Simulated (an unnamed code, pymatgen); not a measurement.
**Powder pattern of Y2Ti**

Space group P6_3/mmc (no. 194), a = 5.1435 Å, c = 6.7030 Å.

| site | atom | x | y | z |
| --- | --- | --- | --- | --- |
| 2d | Y | 2/3 | 1/3 | 1/4 |
| 2a | Y | 0 | 0 | 1/2 |
| 2c | Ti | 2/3 | 1/3 | 3/4 |

A made-up structure: cell and coordinates come from a PBEsol relaxation of a made-up starting structure.

Q: Which lines appear with neutrons of λ = 1 Å between 1° and 45°, and how strong are they (lines of intensity 2 or more; no thermal factor)?

```tsv
2θ (°)	d (Å)	I	hkl
12.890	4.4544	24.0	100
15.491	3.7099	100.0	101
21.520	2.6781	54.9	102
22.422	2.5718	37.6	110
25.947	2.2272	6.1	200
27.368	2.1136	33.1	201
28.371	2.0403	3.9	112
28.997	1.9972	29.7	103
31.275	1.8550	26.9	202
34.553	1.6836	7.1	210
34.720	1.6758	5.5	004
35.662	1.6329	40.3	211
36.961	1.5774	18.9	203
37.179	1.5684	6.2	104
38.823	1.5044	36.1	212
39.357	1.4848	13.1	300
41.725	1.4040	23.5	114
43.660	1.3446	28.0	213
43.851	1.3391	4.6	204
```

The strongest lines are 101 at 15.49°, 102 at 21.52° and 211 at 35.66°. These are simulated lines (pymatgen; kinematic powder neutron diffraction, constant wavelength, bound coherent scattering lengths of natural elements, Lorentz factor 1/(sin² θ cos θ), nuclear scattering alone).

Intensity goes as |F|² × multiplicity × Lorentz factor, with F = Σ b exp(−B s²) × Σ exp 2πi(hx + ky + lz) over the elements, s = sin θ/λ (b in fm):

| hkl | s (Å⁻¹) | Y: b·T × phase sum | Ti: b·T × phase sum | abs F | m | L | I |
| --- | --- | --- | --- | --- | --- | --- | --- |
| 101 | 0.135 | 7.75 × (1.73) | -3.44 × (-1.73) | 19.4 | 12 | 55.6 | 100.0 |
| 102 | 0.187 | 7.75 × (3.00) | -3.44 × (1.00) | 19.8 | 12 | 29.2 | 54.9 |
| 112 | 0.245 | 7.75 × (0.00) | -3.44 × (-2.00) | 6.9 | 12 | 17.2 | 3.9 |

For 101, |F| is 51 % of what all atoms in phase would give; for 112 it is 18 %.

Measured cost of the runs behind these results (Y2Ti), all on 4 threads of Arm Neoverse V2, shared host:

| program | run | level | atoms | k-mesh | cutoff | wall time |
| --- | --- | --- | --- | --- | --- | --- |
| pymatgen | neutron powder pattern | – | – | – | – | 1.1 s |
| unnamed code | cell relaxation | PBEsol | 6 | 6×6×4 | 420 eV | 7.4 s |

[Logs are printed without paths, hosts, clocks, repeated set-up lines and the standing remarks that a program may print on its own settings, such as how far it seeks lower states.]

[A formula made up here can match a known compound.]
